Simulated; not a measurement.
Records of electronic-structure calculations. Some values are withheld and marked by numbers in brackets.

```
InB2 (built on the sites of a database entry of YAl2): from the cell to its phon
1.0
     0.00000    3.29625    3.29625
     3.29625    0.00000    3.29625
     3.29625    3.29625    0.00000
In B
2 4
Direct
  0.75000 0.75000 0.75000
  0.50000 0.50000 0.50000
  0.12500 0.62500 0.12500
  0.12500 0.12500 0.62500
  0.62500 0.12500 0.12500
  0.12500 0.12500 0.12500
# method: DFT PBEsol, scalar-relativistic, plane waves, norm-conserving pseudopotentials
# program: unnamed code
# settings of one run: cutoff 1034.03 eV, 12×12×12 k-mesh, Methfessel-Paxton occupations, smearing width 0.2 eV
# cost: 5 runs, 5.5 min in all on 8 threads of Intel Xeon Platinum 8488C (Sapphire Rapids), shared host (the runs of this entry)
# notes: The structure was built from a prototype and need not be the compound’s stable phase. With no gap, or one that is small against the smearing, the frequencies hang on the k mesh and the smearing, most of all near Kohn anomalies. The starting cell was built on a prototype and not taken from a measurement, so the phase need not exist. These are harmonic frequencies at zero temperature: anharmonic shifts, linewidths and thermal expansion are left out.
# space group after relaxation (within 0.01 Å): Fd-3m
# volume per atom: 11.9 Å³
# electronic character: no gap on this mesh
# highest optical mode at the zone centre (no LO-TO term): 230 cm⁻¹
# lowest optical zone-centre mode: [1]
# imaginary modes at Γ (the only wavevector solved): yes
```

**Question.** What are the withheld values?

[1] lowest optical zone-centre mode (InB2 (built on the sites of a database entry of YAl2)): -512 cm⁻¹. A zone-centre mode is imaginary (512.4i cm⁻¹), so this structure is not a minimum of the energy.

[Logs are printed without paths, hosts, clocks, repeated set-up lines and the standing remarks that a program may print on its own settings, such as how far it seeks lower states.]

[Hosts, paths, dates, database ids (printed as entryN), source tags and the programs' standing remarks are cut or masked in the printed files.]
